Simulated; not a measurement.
# H on Al(111): change of the work function

Wanted: Δφ(θ) for H/Al(111), starting from the hcp site.

Method: plane-wave DFT, PBE, built-in PAW, in the first sound run; inputs show where later runs differ.

## 1. Starting point

The cell holds 4 atoms: 4 Al. Its edges and angles: a = 2.864 Å, b = 2.864 Å, c = 25.015 Å, α = 90.0°, β = 90.0°, γ = 60.0°. Vacuum lies along c.

## 2. The clean slab

The bare slab comes first, as the zero from which every change is counted. The two lowest layers are held at bulk places and the upper ones relax. The dipole correction removes the false field that a one-sided slab makes across the periodic vacuum, so each face gets a flat vacuum level of its own.

input.yaml

```yaml
crystal:
  lattice:
    - [2.8637824638, 0.0, 0.0]
    - [1.4318912319, 2.4801083646, 0.0]
    - [0.0, 0.0, 25.0148057707]
  atoms:
    - { symbol: Al, position: [0.0, 0.0, 0.3597869231] }
    - { symbol: Al, position: [0.3333333333, 0.3333333333, 0.4532623077] }
    - { symbol: Al, position: [0.6666666667, 0.6666666667, 0.5467376923] }
    - { symbol: Al, position: [0.0, 0.0, 0.6402130769] }
kpoints:
  mp_grid: { grid: [12, 12, 1] }
hamiltonian:
  xc: pbe
scf:
  occupations: { method: fermi_dirac, width: 0.1 }
  convergence: { dr2_threshold: 1.0e-08 }
efield:
  axis: 3
  dipole_correction: true
  ramp_position: 0.97
  ramp_width: 0.06
relax:
  f_tol: 0.02
  max_steps: 60
  constraints: [{ sites: [0, 1] }]
output:
  write_potential: true
  write_density: true
  volumetric_format: npy
```

Started as:

```
dft run input.yaml --threads 4 --pin off --max-ram 6144MiB --backend cpu --events-out ev --progress --plain --runs-dir out
```

Numbers of over 12 decimals in the logs are rounded to 6 here.

The program printed:

```text
Engine: dft, x86_64-unknown-linux-gnu
Pseudopotentials: kind: paw
Pseudopotential: Al, paw, valence charge 3, recommended cutoff 420 eV (normal), Al.paw
Functional definition: PBE
  parameter kappa = 0.804
  parameter beta = 0.066725
  exchange = pbe_x(kappa = kappa, mu = beta*pi^2/3)
  correlation = pbe_c(beta = beta)
Crystal: 4 atoms, lattice volume = 177.667 Å³
Basis set: ecut = 420 eV, 3467 PW (Γ), exchange–correlation on 40×40×360 points (8 copies of the dense FFT grid, shifted against one another)
Bands: 10, of which v1, the nominal top of the filled ones, is band 6 counted from 1 (5 counted from 0)
Symmetry: 6 space group operations
k-points: 19 of 144 (time reversal used)
Non-local potential: Al, projectors of the file, l = 0: 2, l = 1: 2, l = 2: 1
PAW form: soft (Blöchl's): semilocal exchange-correlation on the pseudo side does not see the compensation charge
PAW one-centre angular grid: Al, 110 points (default); XC on 64 Gauss nodes
Initial density: superposition of atomic densities (neutral atoms: chi_scale 0, normalization atom), corrected by the library's trained network
Initial wavefunctions: pseudopotential atomic-orbital guess
Functional: x = pbe(κ = 0.804, μ = 0.219515), c = pbe(β = 0.066725)
SCF iter   1: F=—  HF=-2149.281065 eV  |F-HF|=—  |Δ(HF+E_count)|=         —  Δρ=1.37e-3  dr2=4.13e-2  ethr=1.77e-3  p=0.000 e·Å  D=3.75e-14 V/Å  ΔV_dip=-0.00 eV  dr2_dipole=1.23e-6  V_vac-E_F(+/−)=3.96/3.96 eV  ⟨swp⟩=8.2  Hψ=1709  notcnv=0
efield: sawtooth ramp at fractional position 0.9700 (set: `efield.ramp_position`, or a place that a band, a saddle search or an elastic batch's reference lends), width 0.0600; the density the first Hamiltonian is built on has a dipole p = 0.000 e·Å; the dipole correction subtracts the counter field D = 3.75e-14 V/Å, which shifts the + side's vacuum level by -0.00 eV against the − side's; the planar-averaged density in the ramp window peaks in size at 6.8e-6 e/Å³
preconditioner: auto → LDOS  [metal: Δε(μ)=0.035 eV  Ē_g=6.481 eV  σ=0.100 eV  W_gap=0.09  n_scr=12 (ndim 8)  ℏωp=9.7 eV  f_vac=0.517  D(μ)=1.93/eV (n_scr^D=10)  β→1.0]
SCF iter   2: F=—  HF=-2149.278663 eV  |F-HF|=—  |Δ(HF+E_count)|=   2.40e-3  Δρ=4.15e-4  dr2=5.50e-4  ethr=3.44e-4  p=-0.000 e·Å  D=-2.16e-5 V/Å  ΔV_dip=0.00 eV  dr2_dipole=9.76e-7  V_vac-E_F(+/−)=4.05/4.05 eV  ⟨swp⟩=1.4  Hψ=364  notcnv=0
SCF iter   3: F=—  HF=-2149.278780 eV  |F-HF|=—  |Δ(HF+E_count)|=   1.18e-4  Δρ=1.46e-4  dr2=1.74e-4  ethr=4.59e-6  p=-0.000 e·Å  D=-1.14e-5 V/Å  ΔV_dip=0.00 eV  dr2_dipole=2.69e-9  V_vac-E_F(+/−)=4.05/4.05 eV  ⟨swp⟩=2.3  Hψ=349  notcnv=0
SCF iter   4: F=—  HF=-2149.278776 eV  |F-HF|=—  |Δ(HF+E_count)|=   4.76e-6  Δρ=2.72e-5  dr2=6.01e-6  ethr=1.45e-6  p=-0.000 e·Å  D=-4.98e-6 V/Å  ΔV_dip=0.00 eV  dr2_dipole=2.17e-9  V_vac-E_F(+/−)=4.05/4.05 eV  ⟨swp⟩=2.6  Hψ=311  notcnv=0
SCF iter   5: F=—  HF=-2149.278723 eV  |F-HF|=—  |Δ(HF+E_count)|=   5.31e-5  Δρ=8.22e-6  dr2=2.22e-7  ethr=5.01e-8  p=-0.000 e·Å  D=-2.03e-6 V/Å  ΔV_dip=0.00 eV  dr2_dipole=6.68e-11  V_vac-E_F(+/−)=4.05/4.05 eV  ⟨swp⟩=2.3  Hψ=315  notcnv=0
SCF iter   6: F=—  HF=-2149.278723 eV  |F-HF|=—  |Δ(HF+E_count)|=   3.20e-7  Δρ=1.90e-6  dr2=2.67e-8  ethr=1.85e-9  p=-0.000 e·Å  D=-6.74e-7 V/Å  ΔV_dip=0.00 eV  dr2_dipole=2.03e-14  V_vac-E_F(+/−)=4.05/4.05 eV  ⟨swp⟩=2.4  Hψ=314  notcnv=0
SCF iter   7: F=-2149.278723 eV  HF=-2149.278723 eV  |F-HF|=4.12e-9  |Δ(HF+E_count)|=   1.70e-8  Δρ=3.92e-7  dr2=9.38e-10  ethr=8.33e-11  p=-0.000 e·Å  D=-6.17e-8 V/Å  ΔV_dip=0.00 eV  dr2_dipole=1.14e-14  V_vac-E_F(+/−)=4.05/4.05 eV  ⟨swp⟩=9.1  Hψ=1233  notcnv=0
SCF 1 converged in 7 iterations: F = -2149.278723 eV  dr2 = 9.38e-10
  greatest PAW one-centre occupation: 0.462 electrons in one spin orbital (limit 2), on the Al atom at site 0 (counted from 0), in its partial waves of l = 0
relax step   1: F+E_penalty+E_count = -2149.27872285 eV  Δ(F+E_penalty+E_count) = +0.000e0 eV  max|allowed force component| = 1.320e-1 eV/Å  Δτ_max = 0.0000 Å  (7 SCF iters, accepted)
Initial density: handed on by an earlier stage of this run
Initial wavefunctions: those handed on with the density
iter 1 solved again at ethr=3.27e-4 eV; its pass at ethr=3.10e-3 eV (dr2=3.92e-2 eV) is discarded
SCF iter   1: F=—  HF=-2149.285073 eV  |F-HF|=—  |Δ(HF+E_count)|=         —  Δρ=1.34e-3  dr2=3.83e-2  ethr=3.27e-4  p=-0.000 e·Å  D=-6.39e-8 V/Å  ΔV_dip=0.00 eV  dr2_dipole=4.72e-3  V_vac-E_F(+/−)=4.05/4.05 eV  ⟨swp⟩=1.2  Hψ=1170  notcnv=0
efield: sawtooth ramp at fractional position 0.9700 (set: `efield.ramp_position`, or a place that a band, a saddle search or an elastic batch's reference lends), width 0.0600; the density the first Hamiltonian is built on has a dipole p = -0.000 e·Å; the dipole correction subtracts the counter field D = -6.39e-8 V/Å, which shifts the + side's vacuum level by +0.00 eV against the − side's; the planar-averaged density in the ramp window peaks in size at 1.7e-7 e/Å³
preconditioner: auto → LDOS  [metal: Δε(μ)=0.063 eV  Ē_g=6.503 eV  σ=0.100 eV  W_gap=0.15  n_scr=12 (ndim 8)  ℏωp=9.7 eV  f_vac=0.521  D(μ)=1.95/eV (n_scr^D=10)  β→1.0]
SCF iter   2: F=—  HF=-2149.281981 eV  |F-HF|=—  |Δ(HF+E_count)|=   3.09e-3  Δρ=4.25e-4  dr2=1.25e-3  ethr=3.19e-4  p=0.000 e·Å  D=1.76e-7 V/Å  ΔV_dip=-0.00 eV  dr2_dipole=2.59e-4  V_vac-E_F(+/−)=4.03/4.03 eV  ⟨swp⟩=2.1  Hψ=258  notcnv=0
SCF iter   3: F=—  HF=-2149.281850 eV  |F-HF|=—  |Δ(HF+E_count)|=   1.31e-4  Δρ=1.92e-4  dr2=2.96e-4  ethr=1.04e-5  p=0.000 e·Å  D=6.48e-5 V/Å  ΔV_dip=-0.00 eV  dr2_dipole=1.61e-6  V_vac-E_F(+/−)=4.02/4.02 eV  ⟨swp⟩=2.4  Hψ=337  notcnv=0
SCF iter   4: F=—  HF=-2149.281822 eV  |F-HF|=—  |Δ(HF+E_count)|=   2.76e-5  Δρ=2.12e-5  dr2=3.32e-6  ethr=2.46e-6  p=0.000 e·Å  D=8.41e-5 V/Å  ΔV_dip=-0.00 eV  dr2_dipole=8.89e-8  V_vac-E_F(+/−)=4.02/4.02 eV  ⟨swp⟩=2.3  Hψ=272  notcnv=0
SCF iter   5: F=—  HF=-2149.281817 eV  |F-HF|=—  |Δ(HF+E_count)|=   5.77e-6  Δρ=7.09e-6  dr2=1.96e-7  ethr=2.77e-8  p=0.000 e·Å  D=7.28e-5 V/Å  ΔV_dip=-0.00 eV  dr2_dipole=1.98e-8  V_vac-E_F(+/−)=4.02/4.02 eV  ⟨swp⟩=2.4  Hψ=343  notcnv=0
SCF iter   6: F=—  HF=-2149.281817 eV  |F-HF|=—  |Δ(HF+E_count)|=   1.41e-7  Δρ=1.36e-6  dr2=1.12e-8  ethr=1.64e-9  p=0.000 e·Å  D=6.54e-5 V/Å  ΔV_dip=-0.00 eV  dr2_dipole=2.19e-11  V_vac-E_F(+/−)=4.02/4.02 eV  ⟨swp⟩=2.5  Hψ=297  notcnv=0
SCF iter   7: F=-2149.281817 eV  HF=-2149.281817 eV  |F-HF|=2.25e-9  |Δ(HF+E_count)|=   5.29e-9  Δρ=3.44e-7  dr2=9.07e-10  ethr=8.33e-11  p=0.000 e·Å  D=6.31e-5 V/Å  ΔV_dip=-0.00 eV  dr2_dipole=2.76e-13  V_vac-E_F(+/−)=4.02/4.02 eV  ⟨swp⟩=9.1  Hψ=1237  notcnv=0
SCF 2 converged in 7 iterations: F = -2149.281817 eV  dr2 = 9.07e-10
  greatest PAW one-centre occupation: 0.463 electrons in one spin orbital (limit 2), on the Al atom at site 3 (counted from 0), in its partial waves of l = 0
relax step   2: F+E_penalty+E_count = -2149.28181683 eV  Δ(F+E_penalty+E_count) = -3.094e-3 eV  max|allowed force component| = 5.697e-2 eV/Å  Δτ_max = 0.0619 Å  (7 SCF iters, accepted)
SCF iter   1: F=—  HF=-2149.282213 eV  |F-HF|=—  |Δ(HF+E_count)|=         —  Δρ=2.15e-4  dr2=1.06e-3  ethr=4.10e-5  p=0.000 e·Å  D=6.31e-5 V/Å  ΔV_dip=-0.00 eV  dr2_dipole=1.83e-4  V_vac-E_F(+/−)=4.02/4.02 eV  ⟨swp⟩=2.3  Hψ=665  notcnv=0
efield: sawtooth ramp at fractional position 0.9700 (set: `efield.ramp_position`, or a place that a band, a saddle search or an elastic batch's reference lends), width 0.0600; the density the first Hamiltonian is built on has a dipole p = 0.000 e·Å; the dipole correction subtracts the counter field D = 6.31e-5 V/Å, which shifts the + side's vacuum level by -0.00 eV against the − side's; the planar-averaged density in the ramp window peaks in size at 5.2e-8 e/Å³
preconditioner: auto → LDOS  [metal: Δε(μ)=0.068 eV  Ē_g=6.492 eV  σ=0.100 eV  W_gap=0.16  n_scr=12 (ndim 8)  ℏωp=9.7 eV  f_vac=0.520  D(μ)=1.91/eV (n_scr^D=10)  β→1.0]
SCF iter   2: F=—  HF=-2149.282108 eV  |F-HF|=—  |Δ(HF+E_count)|=   1.04e-4  Δρ=1.28e-4  dr2=8.40e-5  ethr=8.83e-6  p=0.000 e·Å  D=7.97e-5 V/Å  ΔV_dip=-0.00 eV  dr2_dipole=8.17e-7  V_vac-E_F(+/−)=4.02/4.02 eV  ⟨swp⟩=1.6  Hψ=363  notcnv=0
SCF iter   3: F=—  HF=-2149.282096 eV  |F-HF|=—  |Δ(HF+E_count)|=   1.18e-5  Δρ=2.29e-5  dr2=9.96e-6  ethr=7.00e-7  p=-0.000 e·Å  D=-1.38e-5 V/Å  ΔV_dip=0.00 eV  dr2_dipole=1.95e-6  V_vac-E_F(+/−)=4.02/4.02 eV  ⟨swp⟩=2.7  Hψ=381  notcnv=0
SCF iter   4: F=—  HF=-2149.282096 eV  |F-HF|=—  |Δ(HF+E_count)|=   2.74e-7  Δρ=5.61e-6  dr2=6.74e-7  ethr=8.30e-8  p=-0.000 e·Å  D=-3.55e-5 V/Å  ΔV_dip=0.00 eV  dr2_dipole=1.18e-7  V_vac-E_F(+/−)=4.02/4.02 eV  ⟨swp⟩=1.4  Hψ=224  notcnv=0
SCF iter   5: F=-2149.282096 eV  HF=-2149.282096 eV  |F-HF|=7.78e-9  |Δ(HF+E_count)|=   4.75e-8  Δρ=9.72e-7  dr2=3.57e-9  ethr=8.33e-11  p=-0.000 e·Å  D=-4.17e-5 V/Å  ΔV_dip=0.00 eV  dr2_dipole=4.91e-10  V_vac-E_F(+/−)=4.02/4.02 eV  ⟨swp⟩=8.5  Hψ=1456  notcnv=0
SCF 3 converged in 5 iterations: F = -2149.282096 eV  dr2 = 3.57e-9
  greatest PAW one-centre occupation: 0.463 electrons in one spin orbital (limit 2), on the Al atom at site 0 (counted from 0), in its partial waves of l = 0
relax step   3: F+E_penalty+E_count = -2149.28209604 eV  Δ(F+E_penalty+E_count) = -2.792e-4 eV  max|allowed force component| = 2.389e-3 eV/Å  Δτ_max = 0.0093 Å  (5 SCF iters, accepted)
NSCF: frozen V_eff on 19 k-points
the band table was solved once a step of the walk had ended and its energy, with any forces and stress, was formed, with the checks that follow a solve (2035 applications of the Hamiltonian). They found nothing against the state; the energy, forces and stress were not computed again (output.eigenvalues in the input reference)
WARN: The input density's exchange-correlation potential varies sharply where the density is thin. Do not read a vacuum level from v_tot or v_xc, or from such a field of the output density. On a cell that repeats whose density bears no net charge and no dipole along the vacuum's axis use v_es (v_loc + v_h of the components); under efield.dipole_correction with no amplitude use v_es + v_field, which holds any external [...]
SCF converged after 5 iterations
Free energy (F): -2149.282096 eV
Harris-Foulkes:  -2149.282096 eV  (|F-HF|=7.78e-9)
Internal energy: -2149.219587 eV  (E = F + TS)
E sigma→0 (E₀):  -2149.250841 eV
Entropy (-TS):   -0.062509 eV (-15.627 meV/atom)
Fermi energy:    0.479266 eV
Dipole field:    D = -0.000073 V/Å  (p = -0.000072 e·Å, saw-weighted, corrected)
Work function:   Φ+ = 4.0205 eV   Φ− = 4.0187 eV
Levels:          The Fermi level and band energies are counted from a zero that moves with the ramp; work functions are not
--- Per-component energies (eV) ---
  E_band       = -44.413710
  E_kinetic    = 87.546439
  E_local      = -3014.590142  (includes V_loc(G=0)·N_el)
  E_nonlocal   = 41.703702
  E_hartree    = 1484.218600
  E_xc         = -156.809171
  E_vxc        = -112.957825  (∫ρ·V_xc dr)
  E_paw        = -1869.225999  (= ΣΔE_a)
  E_vpaw       = -14.554873  (= ΣTr[D̂ρ^β])
  E_aug_tail   = -0.000009  (compensation charges beyond the density's cutoff)
  E_efield     = 0.000000  (sawtooth field / dipole correction)
  E_vefield    = -0.000024  (∫n·V_field dr)
  E_ewald      = 1277.936993
  E_smearing   = -0.062509  (= −TS)
  E_closure    = -0.000000  (closes the sum)
  Σ components = -2149.282096   (vs F -2149.282096, Δ=0.00e0)
--- Forces (eV/Å), atoms counted from 1 ---
  atom   1  Al     0.00000000     0.00000000     0.01001901
  atom   2  Al     0.00000000     0.00000000    -0.01099811
  atom   3  Al    -0.00000000    -0.00000000    -0.00139944
  atom   4  Al     0.00000000    -0.00000000     0.00238928
  max |Σ_I F_I| component: 1.07e-5 eV/Å
--- Band table (eV; the first three rows and the last of 19) ---
  k-point 0: bands = ["-10.3221", "-9.2285", "-7.6200", "-5.3461", "-2.8883", "0.0394", "2.5925", "4.0136", "4.4355", "5.4494"]
  k-point 1: bands = ["-10.1555", "-9.0628", "-7.4556", "-5.1818", "-2.7320", "0.1950", "2.7478", "4.1769", "4.6017", "5.6108"]
  k-point 2: bands = ["-9.6568", "-8.5668", "-6.9634", "-4.6912", "-2.2635", "0.6555", "3.1920", "4.6420", "5.0801", "5.6506"]
  k-point 18: bands = ["-2.6054", "-2.5276", "-2.5272", "-1.6010", "-1.5972", "-1.4746", "-0.1635", "-0.1632", "0.8321", "2.3628"]
--- Relaxed structure (3 steps of the walk, 3 accepted, 0 SCFs on fresh bases) ---
  F+E_penalty+E_count = -2149.28209604 eV   max|allowed force component| = 2.389e-3 eV/Å
  atoms:
    - { symbol: Al, position: [0.0, 0.0, 0.3597869231] }
    - { symbol: Al, position: [0.333333, 0.333333, 0.453262] }
    - { symbol: Al, position: [0.666667, 0.666667, 0.544636] }
    - { symbol: Al, position: [0, 0, 0.637923] }
```

The job ended after 1.6 s (4 threads of Intel Xeon 6975P-C (Granite Rapids), shared host; peak memory 0.46 GiB).

Relaxation path:

```
step  energy less that of the first step (eV)  largest force component (eV/Å)
   1                                   0.0000                          0.1320
   2                                  -0.0031                          0.0570
   3                                  -0.0034                          0.0024
```

The run keeps the 6 symmetry operations that it works with, so distortions that break them were not tested.

The atoms that moved most (Å):

```
atom     dx     dy      dz  length
 Al4  0.000  0.000  -0.057   0.057
 Al3  0.000  0.000  -0.053   0.053
```

Numbers from this step:

| Item | Value |
| --- | --- |
| energy at zero smearing | -2149.2508 eV |
| work function, upper face | 4.021 eV |
| dipole along the normal | -7.20e-5 e·Å |

Running mean over 2.338 Å of the planar mean; the ramp of the sawtooth is left out. Table of electron's electrostatic potential energy less the Fermi level by z:

z (Å), electron's electrostatic potential energy less the Fermi level (eV) and a bar from the least value:
```
        4       4.02 ##############################
        5       4.01 ##############################
        6       3.92 ##############################
        7       2.91 ##########################
        8      -1.37 ############
        9      -4.40 #
       10      -4.58 #
       11      -4.61 #
       12      -4.78 
       13      -4.77 
       14      -4.62 #
       15      -4.59 #
       16      -4.37 #
       17      -1.17 ############
       18       3.02 ###########################
       19       3.93 ##############################
       20       4.01 ##############################
       21       4.02 ##############################
```

The relaxation took 3 steps and lowered the energy by 0.0034 eV; the largest force on the free atoms ends at 0.0024 eV/Å.

The work function of the upper face is 4.02 eV.

(Continued in part 2 of 5.)

[Logs are printed without paths, hosts, clocks, repeated set-up lines and the standing remarks that a program may print on its own settings, such as how far it seeks lower states.]

[Hosts, paths, dates, database ids (printed as entryN), source tags and the programs' standing remarks are cut or masked in the printed files.]

[Maps of the electrostatic potential energy from the program leave out the sawtooth potential of an applied field or a dipole correction, so their vacuum need not be flat; planar profiles and work functions include it.]
